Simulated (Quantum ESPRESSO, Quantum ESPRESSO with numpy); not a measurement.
# Strain and the band edges of TiO2 (invented, CdI2 type), part 2 of 2

Aim: how do the band edges of TiO2 (invented, CdI2 type) move and split under small strains? The cell was relaxed beforehand at this level; its volume lies 17.3 % over that of the starting entry.

Quantum ESPRESSO 7.5; DFT PBE, scalar-relativistic, plane waves, GBRV ultrasoft pseudopotentials.

So far. Step 2 (Ground state): At this level the gap is 2.68 eV on the k-mesh of the self-consistent run, which can miss the band edges. Step 3 (Curvature at the band edges): The refined gap is 2.639 eV, 42 meV under the value on the ground-state mesh, which misses an extremum.

## 9. Strained cell: along x, +1 %

File bands.in:

```
&CONTROL
  verbosity = 'high'
  calculation   = 'bands'
  prefix        = 'x'
  outdir        = './tmp'
  pseudo_dir    = './pseudo'
/
&SYSTEM
  nbnd = 19
  ibrav       = 0
  nat         = 3
  ntyp        = 2
  ecutwfc     = 45.0
  ecutrho     = 270.0
  occupations = 'fixed'
/
&ELECTRONS
  diago_full_acc = .true.
  diago_thr_init = 1.0d-9
  conv_thr         = 1.0d-10
  mixing_beta      = 0.7
  electron_maxstep = 100
/
ATOMIC_SPECIES
 Ti     47.8670  Ti.upf
 O      15.9990  O.upf
CELL_PARAMETERS angstrom
     3.020654294    0.000000000    0.000000000
    -1.510327147    2.590062728    0.000000000
     0.000000000    0.000000000    5.496740465
ATOMIC_POSITIONS crystal
 Ti     0.000000000   0.000000000   0.000000000
 O      0.333442692   0.666885385   0.174570318
 O      0.666557308   0.333114615   0.825429682
K_POINTS crystal
 8
   0.000000000  0.000000000  0.500000000 1
   0.333333333  0.333333333  0.000000000 1
   0.500000000  0.500000000  0.500000000 1
   0.000000000  0.500000000  0.500000000 1
   0.500000000  0.000000000  0.500000000 1
  -0.275884369  0.137945362 -0.000033536 1
  -0.137939007 -0.137945362 -0.000033536 1
  -0.137939007  0.275884369  0.000033536 1
```

The run is started by

```bash
$ OMP_NUM_THREADS=1 mpirun -n 4 pw.x -nk 4 -in bands.in > bands.out
```

Log:

```text
[banner, memory and clock lines left out]
Program PWSCF v.7.5

     Atomic positions and unit cell read from directory:
     ./tmp/x.save/

     Message from routine setup:
     using ibrav=0 with symmetry is DISCOURAGED, use correct ibrav instead

     G-vector sticks info

     bravais-lattice index     =            0
     lattice parameter (alat)  =       5.7082  a.u.
     unit-cell volume          =     290.2105 (a.u.)^3
     number of atoms/cell      =            3
     number of atomic types    =            2
     number of electrons       =        24.00
[...]
10.1183  17.5979  17.8504

          k = 0.5000 0.8747 0.2748 (  1480 PWs)   bands (ev):

[...]
10.6177  15.4874  16.9840

          k = 0.0000 0.5831 0.2748 (  1484 PWs)   bands (ev):

[...]
10.5912  15.5192  17.0045

     [... levels at further points cut ...]
          k =-0.1379 0.2413 0.0000 (  1472 PWs)   bands (ev):

   -52.4249 -28.7047 -28.6714 -28.5160 -12.8303 -11.9725   0.2713   0.7099
     0.8507   2.1010   2.6690   3.9805   7.1982   7.2540   7.9823  10.0413
    10.2676  12.9777  16.8887

     XML data file, pseudopotentials, collected wavefunctions
```

Wall time 1.2 s (4 MPI ranks of Arm Neoverse V2, shared host); peak memory 0.17 GiB.

From the highest filled level of the list; bands 1 to 12 are filled. Levels at the listed points:

```tsv
k1	k2	k3	band 10 (eV)	band 11 (eV)	band 12 (eV)	band 13 (eV)	band 14 (eV)	band 15 (eV)
0	0	0.5	-0.9258	-0.2902	-0.2475	2.58	2.618	4.309
0.3333	0.3333	0	-1.526	-1.468	-1.103	2.763	3.843	3.88
0.5	0.5	0.5	-1.68	-1.281	-0.6265	2.864	3.569	3.674
0	0.5	0.5	-1.695	-1.337	-0.6061	2.853	3.614	3.677
0.5	0	0.5	-1.68	-1.281	-0.6265	2.864	3.569	3.674
-0.2759	0.1379	0	-1.867	-1.279	-0.0012	3.206	3.277	3.992
-0.1379	-0.1379	0	-1.88	-1.312	0	3.218	3.273	4.002
-0.1379	0.2759	0	-1.88	-1.312	0	3.218	3.273	4.002
```

## 10. Ground state of the strained cell: along x, -1 %

The same strain reversed: the difference of the two runs gives the linear term.

The cell differs from the one that the last finished run ended in (a 3.021 → 2.961 Å, b 2.998 → 2.983 Å, γ 120.2 → 119.8°).

File relax.in:

```
&CONTROL
  calculation   = 'relax'
  prefix        = 'x'
  outdir        = './tmp'
  pseudo_dir    = './pseudo'
  tprnfor       = .true.
  tstress       = .true.
  forc_conv_thr = 1.5d-04
  etot_conv_thr = 1.0d-06
  nstep         = 40
/
&SYSTEM
  ibrav       = 0
  nat         = 3
  ntyp        = 2
  ecutwfc     = 45.0
  ecutrho     = 270.0
  occupations = 'fixed'
  nbnd        = 14
/
&ELECTRONS
  conv_thr         = 1.0d-10
  mixing_beta      = 0.7
  electron_maxstep = 100
/
&IONS
/
ATOMIC_SPECIES
 Ti     47.8670  Ti.upf
 O      15.9990  O.upf
CELL_PARAMETERS angstrom
     2.960839358    0.000000000    0.000000000
    -1.480419679    2.590062728    0.000000000
     0.000000000    0.000000000    5.496740465
ATOMIC_POSITIONS crystal
 Ti     0.000000000   0.000000000   0.000000000
 O      0.333333333   0.666666667   0.175730011
 O      0.666666667   0.333333333   0.824269989
K_POINTS automatic
 6 6 4 0 0 0
```

The run is started by

```bash
$ OMP_NUM_THREADS=1 mpirun -n 4 pw.x -nk 4 -in relax.in > relax.out
```

Log:

```text
[banner, memory and clock lines left out]
Program PWSCF v.7.5

     Message from routine setup:
     using ibrav=0 with symmetry is DISCOURAGED, use correct ibrav instead

     G-vector sticks info

     bravais-lattice index     =            0
     lattice parameter (alat)  =       5.5952  a.u.
     unit-cell volume          =     284.4638 (a.u.)^3
     number of atoms/cell      =            3
     number of atomic types    =            2
     number of electrons       =        24.00
[...]
bfgs converged in   5 scf cycles and   4 bfgs steps
     (criteria: energy <  1.0E-06 Ry, force <  1.5E-04 Ry/Bohr)

     End of BFGS Geometry Optimization

     Final energy             =    -184.2008448597 Ry

     File ./tmp/x.bfgs deleted, as requested
Begin final coordinates

ATOMIC_POSITIONS (crystal)
[...]
O                0.3331665205        0.6663330419        0.1768251141
O                0.6668334795        0.3336669581        0.8231748859
End final coordinates

     XML data file, charge density, pseudopotentials, collected wavefunctions
[key lines of the parts left out:]
!    total energy              =    -184.20084486 Ry
convergence has been achieved in   5 iterations
```

Elapsed: 19 s, on 4 MPI ranks; peak memory 0.17 GiB; 76 s of CPU time.

Relaxation path:

```tsv
step	energy less that of the first step (eV)	largest force (eV/Å)
1	0.0000	0.1214
2	-0.0005	0.0714
3	-0.0007	0.0167
4	-0.0007	0.0018
5	-0.0007	0.0013
```

The relaxed structure:

```cif
data_structure
_symmetry_space_group_name_H-M 'P 1'
_symmetry_Int_Tables_number 1
_cell_length_a 2.9608
_cell_length_b 2.9833
_cell_length_c 5.4967
_cell_angle_alpha 90.000
_cell_angle_beta 90.000
_cell_angle_gamma 119.751
_cell_volume 42.15
loop_
_atom_site_label
_atom_site_type_symbol
_atom_site_fract_x
_atom_site_fract_y
_atom_site_fract_z
_atom_site_occupancy
Ti1 Ti 0.00000 0.00000 0.00000 1
O2 O 0.33317 0.66633 0.17683 1
O3 O 0.66683 0.33367 0.82317 1
```

The relaxation ends 0.2 meV an atom lower, with a largest force of 0.0013 eV/Å.

## 11. Strained cell: along x, -1 %

Edit bands.in of step 9 so:

```diff
@@ -27,4 +27,4 @@
 CELL_PARAMETERS angstrom
-     3.020654294    0.000000000    0.000000000
-    -1.510327147    2.590062728    0.000000000
+     2.960839358    0.000000000    0.000000000
+    -1.480419679    2.590062728    0.000000000
      0.000000000    0.000000000    5.496740465
@@ -32,4 +32,4 @@
  Ti     0.000000000   0.000000000   0.000000000
- O      0.333442692   0.666885385   0.174570318
- O      0.666557308   0.333114615   0.825429682
+ O      0.333166520   0.666333042   0.176825114
+ O      0.666833480   0.333666958   0.823174886
 K_POINTS crystal
```

The run is started by

```bash
$ OMP_NUM_THREADS=1 mpirun -n 4 pw.x -nk 4 -in bands.in > bands.out
```

Log:

```text
[banner, memory and clock lines left out]
Program PWSCF v.7.5

     Atomic positions and unit cell read from directory:
     ./tmp/x.save/

     Message from routine setup:
     using ibrav=0 with symmetry is DISCOURAGED, use correct ibrav instead

     G-vector sticks info

     bravais-lattice index     =            0
     lattice parameter (alat)  =       5.5952  a.u.
     unit-cell volume          =     284.4638 (a.u.)^3
     number of atoms/cell      =            3
     number of atomic types    =            2
     number of electrons       =        24.00
[...]
10.4631  17.9940  18.2675

          k = 0.5000 0.8574 0.2693 (  1444 PWs)   bands (ev):

[...]
10.9162  15.8434  17.3652

          k = 0.0000 0.5716 0.2693 (  1452 PWs)   bands (ev):

[...]
10.9282  15.8142  17.3448

     [... levels at further points cut ...]
          k =-0.1379 0.2365 0.0000 (  1447 PWs)   bands (ev):

   -52.1719 -28.4650 -28.4216 -28.2636 -12.6771 -11.8282   0.4228   0.8921
     0.9811   2.2617   2.8654   4.1440   7.4416   7.4876   8.2557  10.3005
    10.5776  13.2989  17.2829

     XML data file, pseudopotentials, collected wavefunctions
```

The job ended after 1.2 s (4 MPI ranks; peak memory 0.17 GiB; 4.6 s of CPU time).

From the highest filled level of the list; bands 1 to 12 are filled. Levels at the listed points:

```tsv
k1	k2	k3	band 10 (eV)	band 11 (eV)	band 12 (eV)	band 13 (eV)	band 14 (eV)	band 15 (eV)
0	0	0.5	-0.9474	-0.2599	-0.2152	2.653	2.697	4.4
0.3333	0.3333	0	-1.57	-1.511	-1.116	2.889	3.946	3.986
0.5	0.5	0.5	-1.766	-1.252	-0.6398	2.884	3.724	3.849
0	0.5	0.5	-1.751	-1.195	-0.6621	2.889	3.726	3.8
0.5	0	0.5	-1.766	-1.252	-0.6398	2.884	3.724	3.849
-0.2759	0.1379	0	-1.899	-1.315	0	3.308	3.336	4.118
-0.1379	-0.1379	0	-1.885	-1.281	-0.0024	3.295	3.341	4.109
-0.1379	0.2759	0	-1.885	-1.281	-0.0024	3.295	3.341	4.109
```

## 12. Ground state of the strained cell: along z, +1 %

A stretch along z gives the potentials and stresses for that axis.

The cell differs from the one that the last finished run ended in (a 2.961 → 2.991 Å, b 2.983 → 2.991 Å, c 5.497 → 5.552 Å, γ 119.8 → 120.0°).

Edit relax.in of step 10 so:

```diff
@@ -31,5 +31,5 @@
 CELL_PARAMETERS angstrom
-     2.960839358    0.000000000    0.000000000
-    -1.480419679    2.590062728    0.000000000
-     0.000000000    0.000000000    5.496740465
+     2.990746826    0.000000000    0.000000000
+    -1.495373413    2.590062728    0.000000000
+     0.000000000    0.000000000    5.551707870
 ATOMIC_POSITIONS crystal
```

The run is started by

```bash
$ OMP_NUM_THREADS=1 mpirun -n 4 pw.x -nk 4 -in relax.in > relax.out
```

Log:

```text
[banner, memory and clock lines left out]
Program PWSCF v.7.5

     Message from routine setup:
     using ibrav=0 with symmetry is DISCOURAGED, use correct ibrav instead

     G-vector sticks info

     bravais-lattice index     =            0
     lattice parameter (alat)  =       5.6517  a.u.
     unit-cell volume          =     290.2105 (a.u.)^3
     number of atoms/cell      =            3
     number of atomic types    =            2
     number of electrons       =        24.00
[...]
bfgs converged in   5 scf cycles and   4 bfgs steps
     (criteria: energy <  1.0E-06 Ry, force <  1.5E-04 Ry/Bohr)

     End of BFGS Geometry Optimization

     Final energy             =    -184.2011622437 Ry

     File ./tmp/x.bfgs deleted, as requested
Begin final coordinates

ATOMIC_POSITIONS (crystal)
[...]
O                0.3333333330        0.6666666670        0.1739521450
O                0.6666666670        0.3333333330        0.8260478550
End final coordinates

     XML data file, charge density, pseudopotentials, collected wavefunctions
[key lines of the parts left out:]
!    total energy              =    -184.20116224 Ry
convergence has been achieved in   3 iterations
```

Wall time 13 s (4 MPI ranks); peak memory 0.17 GiB.

The relaxation ends 0.6 meV an atom lower, with a largest force of 8.5e-5 eV/Å.

## 13. Strained cell: along z, +1 %

Edit bands.in of step 11 so:

```diff
@@ -27,9 +27,9 @@
 CELL_PARAMETERS angstrom
-     2.960839358    0.000000000    0.000000000
-    -1.480419679    2.590062728    0.000000000
-     0.000000000    0.000000000    5.496740465
+     2.990746826    0.000000000    0.000000000
+    -1.495373413    2.590062728    0.000000000
+     0.000000000    0.000000000    5.551707870
 ATOMIC_POSITIONS crystal
  Ti     0.000000000   0.000000000   0.000000000
- O      0.333166520   0.666333042   0.176825114
- O      0.666833480   0.333666958   0.823174886
+ O      0.333333333   0.666666667   0.173952145
+ O      0.666666667   0.333333333   0.826047855
 K_POINTS crystal
```

The run is started by

```bash
$ OMP_NUM_THREADS=1 mpirun -n 4 pw.x -nk 4 -in bands.in > bands.out
```

Log:

```text
[banner, memory and clock lines left out]
Program PWSCF v.7.5

     Atomic positions and unit cell read from directory:
     ./tmp/x.save/

     Message from routine setup:
     using ibrav=0 with symmetry is DISCOURAGED, use correct ibrav instead

     G-vector sticks info

     bravais-lattice index     =            0
     lattice parameter (alat)  =       5.6517  a.u.
     unit-cell volume          =     290.2105 (a.u.)^3
     number of atoms/cell      =            3
     number of atomic types    =            2
     number of electrons       =        24.00
[...]
10.1259  17.6743  17.9224

          k = 0.5000 0.8660 0.2694 (  1484 PWs)   bands (ev):

[...]
10.6386  15.5419  17.0070

          k = 0.0000 0.5774 0.2694 (  1484 PWs)   bands (ev):

[...]
10.6386  15.5419  17.0070

     [... levels at further points cut ...]
          k =-0.1379 0.2389 0.0000 (  1470 PWs)   bands (ev):

   -52.4218 -28.7082 -28.6697 -28.5133 -12.8760 -12.0245   0.2198   0.6771
     0.7987   2.0613   2.6426   3.9352   7.1974   7.2466   7.9966  10.0450
    10.2991  12.9765  16.9181

     XML data file, pseudopotentials, collected wavefunctions
```

Run time: 1.2 s. Hardware: 4 MPI ranks; peak memory 0.17 GiB; 4.3 s of CPU time.

From the highest filled level of the list; bands 1 to 12 are filled. Levels at the listed points:

```tsv
k1	k2	k3	band 10 (eV)	band 11 (eV)	band 12 (eV)	band 13 (eV)	band 14 (eV)	band 15 (eV)
0	0	0.5	-0.916	-0.2483	-0.2483	2.642	2.642	4.36
0.3333	0.3333	0	-1.511	-1.511	-1.107	2.832	3.918	3.918
0.5	0.5	0.5	-1.719	-1.263	-0.6355	2.88	3.674	3.742
0	0.5	0.5	-1.719	-1.263	-0.6355	2.88	3.674	3.742
0.5	0	0.5	-1.719	-1.263	-0.6355	2.88	3.674	3.742
-0.2759	0.1379	0	-1.874	-1.292	0	3.262	3.312	4.061
-0.1379	-0.1379	0	-1.874	-1.292	0	3.262	3.312	4.061
-0.1379	0.2759	0	-1.874	-1.292	0	3.262	3.312	4.061
```

## 14. Ground state of the strained cell: along z, -1 %

The same strain reversed: the difference of the two runs gives the linear term.

The cell differs from the one that the last finished run ended in (c 5.552 → 5.442 Å).

Edit relax.in of step 12 so:

```diff
@@ -33,3 +33,3 @@
     -1.495373413    2.590062728    0.000000000
-     0.000000000    0.000000000    5.551707870
+     0.000000000    0.000000000    5.441773060
 ATOMIC_POSITIONS crystal
```

The run is started by

```bash
$ OMP_NUM_THREADS=1 mpirun -n 4 pw.x -nk 4 -in relax.in > relax.out
```

Log:

```text
[banner, memory and clock lines left out]
Program PWSCF v.7.5

     Message from routine setup:
     using ibrav=0 with symmetry is DISCOURAGED, use correct ibrav instead

     G-vector sticks info

     bravais-lattice index     =            0
     lattice parameter (alat)  =       5.6517  a.u.
     unit-cell volume          =     284.4638 (a.u.)^3
     number of atoms/cell      =            3
     number of atomic types    =            2
     number of electrons       =        24.00
[...]
bfgs converged in   5 scf cycles and   4 bfgs steps
     (criteria: energy <  1.0E-06 Ry, force <  1.5E-04 Ry/Bohr)

     End of BFGS Geometry Optimization

     Final energy             =    -184.2011410338 Ry

     File ./tmp/x.bfgs deleted, as requested
Begin final coordinates

ATOMIC_POSITIONS (crystal)
[...]
O                0.3333333330        0.6666666670        0.1774616404
O                0.6666666670        0.3333333330        0.8225383596
End final coordinates

     XML data file, charge density, pseudopotentials, collected wavefunctions
[key lines of the parts left out:]
!    total energy              =    -184.20114103 Ry
convergence has been achieved in   3 iterations
```

It took 12 s on 4 MPI ranks; peak memory 0.17 GiB.

The relaxation ends 0.6 meV an atom lower, with a largest force of 5.9e-5 eV/Å.

## 15. Strained cell: along z, -1 %

Edit bands.in of step 13 so:

```diff
@@ -29,7 +29,7 @@
     -1.495373413    2.590062728    0.000000000
-     0.000000000    0.000000000    5.551707870
+     0.000000000    0.000000000    5.441773060
 ATOMIC_POSITIONS crystal
  Ti     0.000000000   0.000000000   0.000000000
- O      0.333333333   0.666666667   0.173952145
- O      0.666666667   0.333333333   0.826047855
+ O      0.333333333   0.666666667   0.177461640
+ O      0.666666667   0.333333333   0.822538360
 K_POINTS crystal
```

The run is started by

```bash
$ OMP_NUM_THREADS=1 mpirun -n 4 pw.x -nk 4 -in bands.in > bands.out
```

Log:

```text
[banner, memory and clock lines left out]
Program PWSCF v.7.5

     Atomic positions and unit cell read from directory:
     ./tmp/x.save/

     Message from routine setup:
     using ibrav=0 with symmetry is DISCOURAGED, use correct ibrav instead

     G-vector sticks info

     bravais-lattice index     =            0
     lattice parameter (alat)  =       5.6517  a.u.
     unit-cell volume          =     284.4638 (a.u.)^3
     number of atoms/cell      =            3
     number of atomic types    =            2
     number of electrons       =        24.00
[...]
10.3681  17.9382  18.2043

          k = 0.5000 0.8660 0.2748 (  1460 PWs)   bands (ev):

[...]
10.8836  15.7925  17.3426

          k = 0.0000 0.5774 0.2748 (  1460 PWs)   bands (ev):

[...]
10.8836  15.7925  17.3426

     [... levels at further points cut ...]
          k =-0.1379 0.2389 0.0000 (  1444 PWs)   bands (ev):

   -52.1753 -28.4617 -28.4233 -28.2668 -12.6319 -11.7762   0.4743   0.9236
     1.0326   2.2996   2.8900   4.1903   7.4433   7.4955   8.2415  10.3012
    10.5442  13.2993  17.2523

     XML data file, pseudopotentials, collected wavefunctions
```

Wall time 1.2 s (4 MPI ranks); peak memory 0.17 GiB.

From the highest filled level of the list; bands 1 to 12 are filled. Levels at the listed points:

```tsv
k1	k2	k3	band 10 (eV)	band 11 (eV)	band 12 (eV)	band 13 (eV)	band 14 (eV)	band 15 (eV)
0	0	0.5	-0.9553	-0.2581	-0.2581	2.633	2.633	4.353
0.3333	0.3333	0	-1.525	-1.525	-1.11	2.82	3.91	3.91
0.5	0.5	0.5	-1.723	-1.27	-0.6299	2.871	3.665	3.733
0	0.5	0.5	-1.723	-1.27	-0.6299	2.871	3.665	3.733
0.5	0	0.5	-1.723	-1.27	-0.6299	2.871	3.665	3.733
-0.2759	0.1379	0	-1.891	-1.3	0	3.253	3.305	4.051
-0.1379	-0.1379	0	-1.891	-1.3	0	3.253	3.305	4.051
-0.1379	0.2759	0	-1.891	-1.3	0	3.253	3.305	4.051
```

## 16. Deformation potentials

Levels of different cells share no zero. Differences between bands need none; single edges are taken against the potential at the nuclei and a deep semicore band.

This step: DFT PBE, scalar-relativistic, plane waves, GBRV ultrasoft pseudopotentials (Quantum ESPRESSO with numpy post-processing).

Numbers from this step:

| Quantity | Value |
| --- | --- |
| modulus for uniform scaling (Voigt) | 81.9 GPa |
| conduction volume potential | 0.487 eV, from the deepest semicore band |
| valence volume potential | 2.909 eV, from the deepest semicore band |
| longitudinal constants | 296, 296, 2.2 GPa, along x, y and z of the run's Cartesian frame, ions relaxed |
| effective acoustic potentials | 1.53, 3.25 eV, electrons and holes, as the scattering model takes them: the volume part, with a shear part where a uniaxial potential or b and d were obtained; below cubic symmetry the r.m.s. over the strain directions that were run, each counted once |
| bulk modulus | 2.2 GPa |
| volume deformation potential of the gap | -2.422 eV, dE_gap/dlnV |

Central differences at +-0.01; hydro per unit volume strain; mean over a degenerate set; potential at the nuclei: smooth potential under a Gaussian of 0.2 Å, mean over atoms; neither reference gives absolute potentials. Deformation, by row:

```tsv
strain	band	point	kx (Å⁻¹)	ky (Å⁻¹)	kz (Å⁻¹)	dE/d(strain), from the electrostatic potential at the nuclei (eV)	the same from the deepest semicore band (eV)	lowest branch less the mean (eV)	highest branch less the mean (eV)
hydro	conduction	A	0	0	-0.572	-1.018	0.487	0	0
hydro	conduction	K	-1.401	0	0	-2.608	-1.103	-	-
hydro	conduction	L	-1.05	0.606	-0.572	0.682	2.188	-	-
hydro	valence	Γ-K 0.41	-0.58	0	0	1.404	2.909	-	-
xx	conduction	A	0	0	-0.572	-1.525	0.728	-2.045	2.045
xx	conduction	K	-1.401	0	0	-3.997	-1.744	-	-
xx	conduction	L	-1.05	0.606	-0.572	1.297	3.55	-	-
xx	conduction	L	0	-1.213	-0.572	0.479	2.732	-	-
xx	valence	Γ-K 0.41	-0.58	0	0	2.203	4.456	-	-
xx	valence	Γ-K 0.41	-0.29	-0.502	0	2.387	4.64	-	-
zz	conduction	A	0	0	-0.572	0.02	0.021	0	0
zz	conduction	K	-1.401	0	0	0.176	0.177	-	-
zz	conduction	L	-1.05	0.606	-0.572	0.033	0.034	-	-
zz	valence	Γ-K 0.41	-0.58	0	0	-0.433	-0.432	-	-
```

One per cent more volume, by uniform scaling, moves the gap of 2.64 eV by -24 meV.

## 17. What came out

```yaml
modulus_for_uniform_scaling_voigt: 81.9 GPa
conduction_volume_potential: 0.487 eV, from the deepest semicore band
valence_volume_potential: 2.909 eV, from the deepest semicore band
longitudinal_constants: 296, 296, 2.2 GPa, along x, y and z of the run's Cartesian frame, ions relaxed
effective_acoustic_potentials: 1.53, 3.25 eV, electrons and holes, as the scattering model takes them: the volume part, with a shear part where a uniaxial potential or b and d were obtained; below cubic symmetry the r.m.s. over the strain directions that were run, each counted once
bulk_modulus: 2.2 GPa
volume_deformation_potential_of_the_gap: -2.422 eV, dE_gap/dlnV
```

**Reading.** The gap changes by -2.42 eV per unit of uniform volume strain; no pressure coefficient is given, since the simple scheme used here fails for monoclinic and triclinic cells, for very soft cells and where levels near the edge can cross. Uniform shrinking of the cell opens the gap. Differences between bands need no reference. Shifts of a single edge depend on the reference, and neither one used here is absolute. The structure was built on a prototype and is not known to exist; its stability against other structures was not tested.

[Launcher and loader lines and one remark on files are left out of these logs.]

[Logs are printed without paths, hosts, clocks, repeated set-up lines and the standing remarks that a program may print on its own settings, such as how far it seeks lower states.]

[Hosts, paths, dates, database ids (printed as entryN), source tags and the programs' standing remarks are cut or masked in the printed files.]
